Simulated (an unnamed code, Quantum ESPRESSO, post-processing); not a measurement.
Entries from a set of simulations; values are calculated unless marked as measured.

```xyz
18
Lattice="2.934 0.000 0.000 1.467 2.541 0.000 0.000 0.000 47.732" Properties=species:S:1:pos:R:3 subject="Ballistic transmission: vacuum gap of 7.0 Å between two Ag(111) faces" method="plane-wave DFT, PBE, GBRV ultrasoft pseudopotentials (and 3 further levels or steps)" program="Quantum ESPRESSO 7.5, the unnamed code and post-processing" settings_of_one_run="cutoff 40 Ry, smearing, Marzari-Vanderbilt smearing, smearing width 0.01 Ry, SCF threshold 1.00e-7 Ry, gbrv-pbe-1.5 potentials, 9×9×1 k-mesh, mpi ranks 4, pools 4, omp threads 1" notes="Points with over 2.5 times the mean carry 72 % of T, so the mean leans on few points, and the mesh was not tested. The geometry is as built, not relaxed, and the leads are short. Semilocal functionals lack the image potential in a vacuum gap." conductance_from_t_at_the_fermi_level_a_cell="0.00164 G₀" conductance_per_area="1.70 S/μm²" lead_channels_per_spin="0.85" the_same_conductance_by_dft="0.00134 G₀"
Ag    0.000    0.000    0.000
Ag    1.467    0.847    2.396
Ag    2.934    1.694    4.792
Ag    0.000    0.000    7.188
Ag    1.467    0.847    9.584
Ag    2.934    1.694   11.980
Ag    0.000    0.000   14.376
Ag    1.467    0.847   16.772
Ag    2.934    1.694   19.168
Ag    0.000    0.000   26.168
Ag    1.467    0.847   28.564
Ag    2.934    1.694   30.960
Ag    0.000    0.000   33.356
Ag    1.467    0.847   35.752
Ag    2.934    1.694   38.148
Ag    0.000    0.000   40.544
Ag    1.467    0.847   42.940
Ag    2.934    1.694   45.336
```

Measured cost of this study's runs, whether or not they are used above (PBE, Ag, 18 atoms), on shared hosts:

| program | run | k-mesh | cutoff | hardware | wall time |
| --- | --- | --- | --- | --- | --- |
| unnamed code | SCF and transmission | 9×9×1 | 420 eV | 4 threads of Arm Neoverse V1 | 34 s |

Each time is that of one step. Some steps read the files of earlier runs, which need not all be listed here.

[Logs are printed without paths, hosts, clocks, repeated set-up lines and the standing remarks that a program may print on its own settings, such as how far it seeks lower states.]

[Hosts, paths, dates, database ids (printed as entryN), source tags and the programs' standing remarks are cut or masked in the printed files.]

[Maps of the electrostatic potential energy from the unnamed code leave out the sawtooth potential of an applied field or a dipole correction, so their vacuum need not be flat; planar profiles and work functions include it.]
